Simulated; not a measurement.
# Cr2CS2 MXene monolayer in a perpendicular field, part 2 of 2

What dipole does a perpendicular field induce in the Cr2CS2 MXene monolayer? A positive field points along +c.

Plane-wave DFT, PBE-D3(BJ), built-in PAW (set soft_1); PAW set soft_1.

So far. Step 2 (Relaxation): The lattice constant a goes from 2.836 to 3.009 Å.

## 3. Single point, field 0

A sawtooth potential applies the field, turning back in the middle of the vacuum. With the dipole correction the typed value is the field outside the slab. The induced dipole is small, so the SCF threshold is tight.

The cell differs from the one that the last finished run ended in (c 41.971 → 23.136 Å).

File input.yaml:

```yaml
crystal:
  lattice:
    - [3.0091428407, 0.0, 0.0]
    - [-1.5045714203, 2.6059941437, 0.0]
    - [0.0, 0.0, 23.1359983574]
  atoms:
    - { symbol: S, position: [0.3333333333, 0.6666666667, 0.389004177], spin: -0.04 }
    - { symbol: Cr, position: [0.6666666667, 0.3333333333, 0.4557209999], spin: 0.75 }
    - { symbol: C, position: [0.0, 0.0, 0.5], spin: -0.07 }
    - { symbol: Cr, position: [0.3333333333, 0.6666666667, 0.5442790001], spin: 0.75 }
    - { symbol: S, position: [0.6666666667, 0.3333333333, 0.610995823], spin: -0.04 }
magnetization:
  spin_polarized: true
kpoints:
  mp_grid: { grid: [18, 18, 1] }
  band_path:
    path: [[0, 0, 0], [0.5, 0, 0], [0.33333333, 0.33333333, 0], [0, 0, 0]]
    npoints: 16
hamiltonian:
  xc: pbe
  dispersion: d3bj
  pseudopotentials: { kind: paw, paw: { folder: soft_1 } }
scf:
  occupations: { method: fermi_dirac, width: 0.02585 }
  convergence: { dr2_threshold: 1.0e-10 }
efield:
  axis: 3
  dipole_correction: true
  ramp_position: 0.97
  ramp_width: 0.06
  amplitude: 0
output:
  dos: { projected: true, e_range: [-6, 5] }
  write_potential: true
  write_density: true
  volumetric_format: npy
  elf: true
```

On the command line:

```sh
$ dft run input.yaml --threads 2 --pin off --max-ram 3072MiB --backend cpu --events-out ev --progress --plain --runs-dir out
```

Numbers of over 12 decimals in the logs are rounded to 6 here.

The log of the run:

```text
[...]
Crystal: 5 atoms, lattice volume = 181.428 Å³
Basis set: ecut = 420 eV, 3425 PW (Γ)
Bands: 28, of which v1, the nominal top of the filled ones, is band 22 counted from 1 (21 counted from 0)
Symmetry: 6 space group operations
k-points: 37 of 324 (time reversal used)
[...]
Starting moments: Σ|m| = 1.65 μB on 5 of 5 sites
[...]
SCF iter   1: F=—  HF=-8809.399995 eV  |F-HF|=—  |Δ(HF+E_count)|=         —  Δρ=5.80e-2 (↑5.80e-2 ↓3.95e-2)  dr2=1.81e1  dr2_m=2.13e-1  M=0.541 μB ∫|m|=0.680 μB  β_m=0.50  ethr=3.10e-3  p=0.000 e·Å  D=3.20e-14 V/Å  ΔV_dip=-0.00 eV  dr2_dipole=5.89e-8  V_vac-E_F(+/−)=5.26/5.26 eV  ⟨swp⟩=11.9  Hψ=13879  notcnv=0
[...]
efield: sawtooth ramp at fractional position 0.9700 (set: `efield.ramp_position`, or a place that a band, a saddle search or an elastic batch's reference lends), width 0.0600; the density the first Hamiltonian is built on has a dipole p = 0.000 e·Å; the dipole correction subtracts the counter field D = 3.20e-14 V/Å, which shifts the + side's vacuum level by -0.00 eV against the − side's; the planar-averaged density in the ramp window peaks in size at 1.9e-5 e/Å³
[...]
SCF iter   2: F=—  HF=-8810.560327 eV  |F-HF|=—  |Δ(HF+E_count)|=    1.16e0  Δρ=2.11e-2 (↑2.11e-2 ↓1.71e-2)  dr2=2.93e0  dr2_m=1.52e-2  M=0.662 μB ∫|m|=0.822 μB  β_m=0.39  ethr=3.10e-3  p=0.000 e·Å  D=8.52e-6 V/Å  ΔV_dip=-0.00 eV  dr2_dipole=4.39e-9  V_vac-E_F(+/−)=4.77/4.77 eV  ⟨swp⟩=3.9  Hψ=5429  notcnv=0  defer=55
density mixer auto → msr1: a metal under ldos (density of states about μ 1.80 of a free-electron gas's, 14 screened modes)
SCF iter   3: F=—  HF=-8813.197205 eV  |F-HF|=—  |Δ(HF+E_count)|=    2.64e0  Δρ=8.22e-3 (↑8.22e-3 ↓7.11e-3)  dr2=2.23e-1  dr2_m=4.88e-2  M=0.945 μB ∫|m|=1.137 μB  β_m=0.51  ethr=3.10e-3  p=0.000 e·Å  D=4.57e-6 V/Å  ΔV_dip=-0.00 eV  dr2_dipole=6.33e-11  V_vac-E_F(+/−)=4.72/4.72 eV  ⟨swp⟩=4.4  Hψ=5731  notcnv=0  defer=41
[...]
SCF iter  17: F=-8813.522878 eV  HF=-8813.522878 eV  |F-HF|=3.64e-12  |Δ(HF+E_count)|=  1.27e-11  Δρ=6.76e-8 (↑6.76e-8 ↓2.55e-8)  dr2=2.39e-11  dr2_m=1.36e-12  M=1.819 μB ∫|m|=2.253 μB  ethr=1.00e-12  p=-0.000 e·Å  D=-9.41e-8 V/Å  ΔV_dip=0.00 eV  dr2_dipole=3.33e-13  V_vac-E_F(+/−)=5.38/5.38 eV  ⟨swp⟩=7.5  Hψ=7879  notcnv=0
SCF 1 converged in 17 iterations: F = -8813.522878 eV  dr2 = 2.39e-11
[...]
NSCF: frozen V_eff on 49 k-points
efield: sawtooth ramp at fractional position 0.9700 (kept from the solve that this one continues, or follows in the run), width 0.0600; the density the first Hamiltonian is built on has a dipole p = -0.000 e·Å; the dipole correction subtracts the counter field D = -9.41e-8 V/Å, which shifts the + side's vacuum level by +0.00 eV against the − side's; the planar-averaged density in the ramp window peaks in size at 2.0e-5 e/Å³
SCF converged after 17 iterations
Magnetization: 1.8190 μB (22.9095 up, 21.0905 down)
Absolute magnetization: 2.2533 μB (∫|ρ↑−ρ↓|, with the PAW one-centre terms)
[...]
Per-site moments (μB) at R_I (Å): [(-0.047181, 0.958643), (0.867372, 0.831961), (-0.081926, 0.831961), (0.867371, 0.831961), (-0.047180, 0.958643)]
Free energy (F): -8813.522878 eV
[...]
Internal energy: -8813.515763 eV  (E = F + TS)
E sigma→0 (E₀):  -8813.519321 eV
Entropy (-TS):   -0.007115 eV (-1.423 meV/atom)
Fermi energy:    0.890906 eV
Dipole field:    D = -0.000001 V/Å  (p = -0.000001 e·Å, saw-weighted, corrected)
Work function:   Φ+ = 5.3840 eV   Φ− = 5.3840 eV
Levels:          The Fermi level and band energies are counted from a zero that moves with the ramp; work functions are not
[...]
--- Band table (eV; the first three rows and the last of 74) ---
  k-point 0 ↑: bands = [... 18 lower, -0.7907, -0.7907, -0.3516, 0.6475, 0.6475, 1.9622, 1.9622, 2.8151, ... 2 higher]
  k-point 1 ↑: bands = [... 18 lower, -0.8636, -0.8078, -0.3817, 0.6362, 0.6591, 1.8256, 1.9929, 2.8950, ... 2 higher]
  k-point 2 ↑: bands = [... 18 lower, -1.0359, -0.8911, -0.4809, 0.5829, 0.6755, 1.5468, 2.0787, 2.5874, ... 2 higher]
  k-point 36 ↓: bands = [... 18 lower, -2.3184, -2.3184, 1.1368, 1.4128, 1.4128, 2.3568, 2.3568, 2.5017, ... 2 higher]
```

It took 44 s on 2 threads of Arm Neoverse V2, shared host; peak memory 0.69 GiB; 85 s of CPU time.

Reading the cycles: dr2 is the Hartree energy of the density residual (eV), the measure of convergence; HF is the Harris–Foulkes estimate of the energy, which meets the free energy F at convergence.

This step gave:

| Quantity | Value |
| --- | --- |
| energy at zero smearing | -8813.5193 eV |
| total moment | 1.819 μB |
| site moments | -0.04718, 0.8674, -0.08193, 0.8674, -0.04718 μB |
| work function, upper face | 5.384 eV |
| dipole along the normal | -9.11e-7 e·Å |

Running mean over a fixed 2.7 Å (it still follows the layers) of the planar mean; the ramp of the sawtooth is left out. Table of electron's electrostatic potential energy less the Fermi level by z:

| z (Å) | electron's electrostatic potential energy less the Fermi level (eV) |
| --- | --- |
| 3.5 | 5.38 |
| 4.0 | 5.38 |
| 4.5 | 5.38 |
| 5.0 | 5.38 |
| 5.5 | 5.38 |
| 6.0 | 5.34 |
| 6.5 | 5.20 |
| 7.0 | 4.45 |
| 7.5 | 2.18 |
| 8.0 | -0.612 |
| 8.5 | -2.84 |
| 9.0 | -5.40 |
| 9.5 | -8.06 |
| 10.0 | -9.59 |
| 10.5 | -9.83 |
| 11.0 | -10.3 |
| 11.5 | -11.0 |
| 12.0 | -10.5 |
| 12.5 | -9.89 |
| 13.0 | -9.71 |
| 13.5 | -8.65 |
| 14.0 | -6.16 |
| 14.5 | -3.47 |
| 15.0 | -1.29 |
| 15.5 | 1.42 |
| 16.0 | 3.98 |
| 16.5 | 5.10 |
| 17.0 | 5.32 |
| 17.5 | 5.37 |
| 18.0 | 5.38 |
| 18.5 | 5.38 |
| 19.0 | 5.38 |
| 19.5 | 5.38 |
| 20.0 | 5.38 |

The density of states has structure finer than the step of the table below, so its rows give means over 0.25 eV, whole bins alone (the curve runs from -6 to 1.94 eV). Peaks (eV: height): total -5.450: 14.5, -4.290: 7.95, -0.050: 9.72, 0.310: 8.68, 1.110: 8.59, 1.500: 9.84, 1.750: 7.28; up -5.450: 12.7, -4.570: 4.53, -3.550: 3.68, -2.420: 3.98, -0.050: 8.74, 0.310: 7.44, 0.590: 5.53; down -5.420: 6.37, -4.290: 4.95, -4.210: 3.97, 1.060: 7.06, 1.220: 5.41, 1.500: 9.46, 1.750: 4.83.

Table of density of states by energy, zero at the Fermi level; means over each step; values in states/eV a cell:

| energy (eV) | total | up | down |
| --- | --- | --- | --- |
| -5.75 | 3.03 | 1.12 | 1.91 |
| -5.50 | 5.46 | 3.37 | 2.09 |
| -5.25 | 3.60 | 1.30 | 2.30 |
| -5.00 | 1.61 | 0.943 | 0.668 |
| -4.75 | 3.04 | 2.13 | 0.904 |
| -4.50 | 4.95 | 3.07 | 1.88 |
| -4.25 | 5.57 | 2.14 | 3.43 |
| -4.00 | 3.28 | 1.36 | 1.91 |
| -3.75 | 2.03 | 1.03 | 1.00 |
| -3.50 | 3.42 | 2.14 | 1.29 |
| -3.25 | 4.09 | 1.89 | 2.20 |
| -3.00 | 3.84 | 1.82 | 2.02 |
| -2.75 | 4.50 | 2.49 | 2.00 |
| -2.50 | 5.28 | 3.17 | 2.10 |
| -2.25 | 4.03 | 1.84 | 2.19 |
| -2.00 | 3.27 | 1.44 | 1.83 |
| -1.75 | 2.06 | 0.817 | 1.25 |
| -1.50 | 2.17 | 1.37 | 0.802 |
| -1.25 | 2.82 | 1.65 | 1.17 |
| -1.00 | 1.77 | 0.846 | 0.926 |
| -0.75 | 2.23 | 1.31 | 0.920 |
| -0.50 | 2.72 | 1.78 | 0.944 |
| -0.25 | 3.18 | 2.53 | 0.649 |
| 0.00 | 3.36 | 2.37 | 0.988 |
| 0.25 | 4.53 | 3.15 | 1.38 |
| 0.50 | 4.28 | 2.97 | 1.32 |
| 0.75 | 2.46 | 1.05 | 1.41 |
| 1.00 | 4.72 | 1.31 | 3.41 |
| 1.25 | 5.92 | 2.40 | 3.52 |
| 1.50 | 4.89 | 1.17 | 3.72 |
| 1.75 | 4.29 | 2.09 | 2.20 |

Projected DOS per atom over height of the atomic layer and energy from the Fermi level. Layers: S Cr C Cr S from below.

Ten even steps from '0' (0.06 states/eV) to '9' (1.99 states/eV), each cell a mean:
```
35153
29192
29192
15051
19091
06060
05050
14041
12021
22022
23032
44044
74147
53135
53135
22022
22222
26862
23432
21112
52625
32323
```
Columns: height of the atomic layer (Å) from 9 to 14.1 (not evenly spaced); rows upwards: energy from the Fermi level (eV) from -5.96 to 1.96.

Projected DOS per atom, spin up over height of the atomic layer and energy from the Fermi level. Layers: S Cr C Cr S from below.

Ten even steps from '_' (0.02 states/eV) to '@' (1.35 states/eV), each cell a mean:
```
::--..--::
..::..::..
::--..--::
..--__--..
..@@__@@..
__**__**__
__**__**__
__--__--__
....__....
..::__::..
..::__::..
::--__--::
++==__==++
==::__::==
--::..::--
::::__::::
..::__::..
::======::
..======..
..........
==::++::==
::..::..::
```
Columns: height of the atomic layer (Å) from 9 to 14.1 (not evenly spaced); rows upwards: energy from the Fermi level (eV) from -5.96 to 1.96.

Projected DOS per atom, spin down over height of the atomic layer and energy from the Fermi level. Layers: S Cr C Cr S from below.

Ten even steps from '0' (0.03 states/eV) to '9' (1.53 states/eV), each cell a mean:
```
14041
19091
19091
03030
03030
02020
01010
01010
11011
01010
22022
32023
41014
31013
32123
11011
21212
14641
11111
10101
31313
21212
```
Columns: height of the atomic layer (Å) from 9 to 14.1 (not evenly spaced); rows upwards: energy from the Fermi level (eV) from -5.96 to 1.96.

Deep bands are left out, so band numbers here count from the lowest band kept and differ from the log's. Electronic bands along the path, in eV, zero at the Fermi level; # counts the bands kept:

| point | up #11 | up #12 | up #13 | up #14 | down #8 | down #10 | down #11 | down #12 |
| --- | --- | --- | --- | --- | --- | --- | --- | --- |
| Γ | -0.24 | -0.24 | 1.07 | 1.07 | -0.99 | -0.08 | 0.55 | 0.55 |
| halfway | -0.55 | -0.28 | 0.60 | 0.84 | -1.96 | -1.25 | 0.26 | 0.78 |
| M | -0.26 | -0.04 | 0.10 | 0.37 | -2.13 | -1.25 | 0.74 | 1.11 |
| halfway | -0.27 | -0.13 | 0.24 | 0.30 | -3.03 | -0.60 | 0.68 | 1.02 |
| K | -0.48 | -0.48 | 0.41 | 0.41 | -3.21 | 0.25 | 0.52 | 0.52 |
| halfway | -1.07 | -0.04 | 0.53 | 0.81 | -2.16 | -0.44 | -0.31 | 1.11 |
| Γ | -0.24 | -0.24 | 1.07 | 1.07 | -0.99 | -0.08 | 0.55 | 0.55 |

Site moment by atom:

| atom | site moment (μB) |
| --- | --- |
| S1 | -0.047 |
| Cr2 | 0.867 |
| C3 | -0.082 |
| Cr4 | 0.867 |
| S5 | -0.047 |

Spin density in the ca plane at fractional y = 0.333, with atoms of Cr and S within 0.2 Å of it.

Values in units of 1e-1 e/Å³, 5 rows by 16 columns, each cell a mean:
```
 0.0  0.0  0.0  0.0  0.0  0.0  0.1  2.5  0.5  0.1  0.0 -0.1  0.0  0.0  0.0  0.0
 0.0  0.0  0.0  0.0  0.0  0.0  0.6  9.2  2.5  0.0 -0.1  0.0  0.0  0.0  0.0  0.0
 0.0  0.0  0.0  0.0  0.0  0.0  0.2  2.7  0.6  0.1  0.0 -0.1  0.0  0.0  0.0  0.0
 0.0  0.0  0.0  0.0  0.0  0.0 -0.1  0.2  0.0  0.5  0.2  0.0  0.0  0.0  0.0  0.0
 0.0  0.0  0.0  0.0  0.0  0.0 -0.1  0.2  0.0  0.5  0.2  0.0  0.0  0.0  0.0  0.0
```
Columns run along c (16.0 Å, from fractional 0.13 to 0.82 of the cell), rows up along a (3.0 Å). Atoms in or near the plane, at fractional coordinates: Cr at (0.46, 0.67), S at (0.61, 0.67).

Valence density in the ca plane at fractional y = 0.333, with atoms of Cr and S within 0.2 Å of it. It is the smooth field of the valence electrons, not physical close to the nuclei.

Values in units of 1e0 e/Å³, 5 rows by 16 columns, each cell a mean:
```
0.0 0.0 0.0 0.0 0.0 0.0 0.1 0.3 2.2 1.9 0.3 0.5 0.9 0.3 0.0 0.0
0.0 0.0 0.0 0.0 0.0 0.0 0.0 0.2 8.0 6.7 0.2 0.6 0.7 0.6 0.0 0.0
0.0 0.0 0.0 0.0 0.0 0.0 0.1 0.3 2.4 2.1 0.3 0.5 0.9 0.4 0.0 0.0
0.0 0.0 0.0 0.0 0.0 0.0 0.2 0.5 0.3 0.5 0.6 0.4 0.3 0.1 0.0 0.0
0.0 0.0 0.0 0.0 0.0 0.0 0.2 0.5 0.3 0.5 0.6 0.4 0.3 0.1 0.0 0.0
```
Columns run along c (16.0 Å, from fractional 0.08 to 0.77 of the cell), rows up along a (3.0 Å). Atoms in or near the plane, at fractional coordinates: Cr at (0.46, 0.67), S at (0.61, 0.67).

Electrostatic potential energy in the ca plane at fractional y = 0.333, with atoms of Cr and S within 0.2 Å of it. With pseudopotentials it is smooth inside the atoms' cores, unlike the true potential.

Ten even steps from '0' (-34 eV) to '9' (6 eV), each cell a mean:
```
99999999999999998875214788887522589999999999
99999999999999999861000588886100179999999999
99999999999999999850120488885000069999999999
99999999999999999861000588886100179999999999
99999999999999988875325788777643689999999999
99999999999999976678778776567888999999999999
99999999999999875678888775457899999999999999
99999999999999987778777777667888899999999999
```
Columns run along c (16.0 Å, from fractional 0.13 to 0.82 of the cell; values clipped at the 3rd and 97th percentile), rows up along a (3.0 Å). Atoms in or near the plane, at fractional coordinates: Cr at (0.46, 0.67), S at (0.61, 0.67).

The work function of the upper face is 5.38 eV.

## 4. Single point, field 0.1 V/Å

Changes to input.yaml since step 3:

```diff
@@ -28,7 +28,6 @@
   dipole_correction: true
-  ramp_position: 0.97
-  ramp_width: 0.06
-  amplitude: 0
+  ramp_position: 0.946
+  ramp_width: 0.1081
+  amplitude: 0.1
 output:
-  dos: { projected: true, e_range: [-6, 5] }
   write_potential: true
@@ -36,2 +35 @@
   volumetric_format: npy
-  elf: true
```

The log of the run:

```text
[...]
Crystal: 5 atoms, lattice volume = 181.428 Å³
Basis set: ecut = 420 eV, 3425 PW (Γ)
Bands: 28, of which v1, the nominal top of the filled ones, is band 22 counted from 1 (21 counted from 0)
Symmetry: 6 space group operations
k-points: 37 of 324 (time reversal used)
[...]
Starting moments: Σ|m| = 1.65 μB on 5 of 5 sites
[...]
k-point 1 ↑: bands = [... 18 lower, -0.8640, -0.8082, -0.3821, 0.6358, 0.6586, 1.8252, 1.9925, 2.8945, ... 2 higher]
  k-point 2 ↑: bands = [... 18 lower, -1.0363, -0.8916, -0.4812, 0.5825, 0.6750, 1.5464, 2.0783, 2.5870, ... 2 higher]
  k-point 36 ↓: bands = [... 18 lower, -2.3257, -2.3120, 1.1364, 1.4092, 1.4156, 2.3558, 2.3570, 2.5012, ... 2 higher]
[key lines of the parts left out:]
SCF converged after 19 iterations
Magnetization: 1.8190 μB (22.9095 up, 21.0905 down)
Free energy (F): -8813.524452 eV
Fermi energy:    0.890478 eV
Dipole field:    D = 0.031401 V/Å  (p = 0.031484 e·Å, saw-weighted, corrected)
```

Elapsed: 47 s, on 2 threads; peak memory 0.69 GiB.

The dipole is 0.0315 e·Å.

## 5. Atoms held, field -0.1 V/Å

Changes to input.yaml since step 4:

```diff
@@ -30,3 +30,3 @@
   ramp_width: 0.1081
-  amplitude: 0.1
+  amplitude: -0.1
 output:
```

The log of the run:

```text
[...]
Crystal: 5 atoms, lattice volume = 181.428 Å³
Basis set: ecut = 420 eV, 3425 PW (Γ)
Bands: 28, of which v1, the nominal top of the filled ones, is band 22 counted from 1 (21 counted from 0)
Symmetry: 6 space group operations
k-points: 37 of 324 (time reversal used)
[...]
Starting moments: Σ|m| = 1.65 μB on 5 of 5 sites
[...]
k-point 1 ↑: bands = [... 18 lower, -0.8639, -0.8080, -0.3819, 0.6359, 0.6588, 1.8253, 1.9926, 2.8947, ... 2 higher]
  k-point 2 ↑: bands = [... 18 lower, -1.0361, -0.8914, -0.4810, 0.5826, 0.6752, 1.5465, 2.0784, 2.5871, ... 2 higher]
  k-point 36 ↓: bands = [... 18 lower, -2.3255, -2.3118, 1.1365, 1.4094, 1.4157, 2.3560, 2.3572, 2.5014, ... 2 higher]
[key lines of the parts left out:]
SCF converged after 19 iterations
Magnetization: 1.8190 μB (22.9095 up, 21.0905 down)
Free energy (F): -8813.524452 eV
Fermi energy:    0.890637 eV
Dipole field:    D = -0.031398 V/Å  (p = -0.031481 e·Å, saw-weighted, corrected)
```

Elapsed: 47 s, on 2 threads; peak memory 0.69 GiB.

The dipole is -0.0315 e·Å.

## 6. Response, atoms held

This step: plane-wave DFT, PBE-D3(BJ), built-in PAW (set soft_1); response to a field along the normal, atoms held; PAW set soft_1.

The dipoles give the slope, and the difference of two potentials shows where the field is screened.

Numbers from this step:

| Item | Value |
| --- | --- |
| equivalent conductor thickness p/(ε₀AE) | 7.265 Å |
| distance between the outer atoms | 5.136 Å |

The dipole of the cell by applied field:

| applied field (V/Å) | dipole of the cell (e·Å) |
| --- | --- |
| -0.1000 | -0.0315 |
| 0.0000 | -9.1e-7 |
| 0.1000 | 0.0315 |

The total moment stays at 1.82 μB for applied field from -0.1 to 0.1 V/Å.

Local field over the applied field, running mean. From the potentials at -0.1 and 0.1 V/Å; running mean over 2.5 Å. Local field over applied field against z:

| z (Å) | local field over applied field |
| --- | --- |
| 4.05 | 1.000 |
| 4.48 | 0.999 |
| 4.92 | 0.997 |
| 5.21 | 0.995 |
| 5.64 | 0.987 |
| 6.07 | 0.967 |
| 6.51 | 0.921 |
| 6.94 | 0.833 |
| 7.23 | 0.748 |
| 7.66 | 0.601 |
| 8.10 | 0.442 |
| 8.53 | 0.285 |
| 8.97 | 0.158 |
| 9.40 | 0.0781 |
| 9.69 | 0.0418 |
| 10.12 | 0.0143 |
| 10.56 | 0.00411 |
| 10.99 | 0.00442 |
| 11.42 | 3.1e-4 |
| 11.71 | 3.1e-4 |
| 12.15 | 0.00442 |
| 12.58 | 0.00411 |
| 13.01 | 0.0143 |
| 13.45 | 0.0418 |
| 13.74 | 0.0781 |
| 14.17 | 0.158 |
| 14.60 | 0.285 |
| 15.04 | 0.442 |
| 15.47 | 0.601 |
| 15.91 | 0.748 |
| 16.20 | 0.833 |
| 16.63 | 0.921 |
| 17.06 | 0.967 |
| 17.50 | 0.987 |
| 17.93 | 0.995 |
| 18.22 | 0.997 |
| 18.65 | 0.999 |
| 19.09 | 1.000 |

The induced electron density oscillates, so the rows of the table below give means over windows of 0.5 Å about each position, cut where the curve ends. Its maxima inside the range that stand out by 2 % of the span (Å: e/Å³ per V/Å): 8.10: 0.00370, 9.11: 0.00128, 10.56: 0.00236, 11.28: 1.0e-4, 12.15: 7.2e-4, 13.01: 0.00150, 14.32: -0.00106. Its minima: 8.82: 0.00106, 10.12: -0.00150, 10.99: -7.2e-4, 11.86: -1.0e-4, 12.58: -0.00236, 14.03: -0.00128, 15.04: -0.00370.

Electrons, planar mean, per unit field. Table of induced electron density by z; means over each step:

z (Å), induced electron density (e/Å³ per V/Å) and a bar from the least value:
```
      4.5    0.00000 ###############
      5.0    0.00001 ###############
      5.5    0.00004 ###############
      6.0    0.00014 ###############
      6.5    0.00040 ################
      7.0    0.00106 ###################
      7.5    0.00243 #########################
      8.0    0.00354 ##############################
      8.5    0.00209 ########################
      9.0    0.00118 ####################
      9.5    0.00031 ################
     10.0   -0.00101 ##########
     10.5    0.00116 ####################
     11.0   -0.00021 ##############
     11.5    0.00001 ###############
     12.0    0.00023 ################
     12.5   -0.00114 ##########
     13.0    0.00077 ##################
     13.5    0.00014 ###############
     14.0   -0.00112 ##########
     14.5   -0.00158 ########
     15.0   -0.00343 
     15.5   -0.00286 ##
     16.0   -0.00136 #########
     16.5   -0.00053 ############
     17.0   -0.00018 ##############
     17.5   -0.00006 ##############
     18.0   -0.00002 ###############
     18.5   -0.00001 ###############
     19.0    0.00000 ###############
```

By hand: between -0.1 and 0.1 V/Å the dipole changes by 0.06296 e·Å, a slope of 0.3148 e·Å²/V. A perfect conductor of thickness t has p = ε₀AEt, so t = 180.95 × 0.3148 / 7.842 = 7.26 Å (e/ε₀ = 180.95 V·Å, A in Å²).

The induced dipole is that of a conductor 7.26 Å thick.

## 7. Outcome

- gap without field: none
- work function, upper face: 5.38 eV
- equivalent conductor thickness, atoms held: 7.26 Å

The induced dipole equals that of a perfect conductor 7.26 Å thick, while the outer atoms lie 5.14 Å apart. There is no gap over 0.03 eV, with or without the field. For an open d or f shell that can be the fault of a semilocal functional without a Hubbard term. The magnetic order is the one reached from the typed start; other orders were not compared. The MXene's terminations sit over the metal atoms of its far layer; the site over carbon or nitrogen, which some compounds prefer, was not run.

[Logs are printed without paths, hosts, clocks, repeated set-up lines and the standing remarks that a program may print on its own settings, such as how far it seeks lower states.]

[Hosts, paths, dates, database ids (printed as entryN), source tags and the programs' standing remarks are cut or masked in the printed files.]

[Maps of the electrostatic potential energy from the program leave out the sawtooth potential of an applied field or a dipole correction, so their vacuum need not be flat; planar profiles and work functions include it.]

[The density of states shown here was stored with 400 of the rows of the run's finer table, so its peaks can read low, often by over a quarter, or be missed, and its means over a window can be off by a tenth or more.]
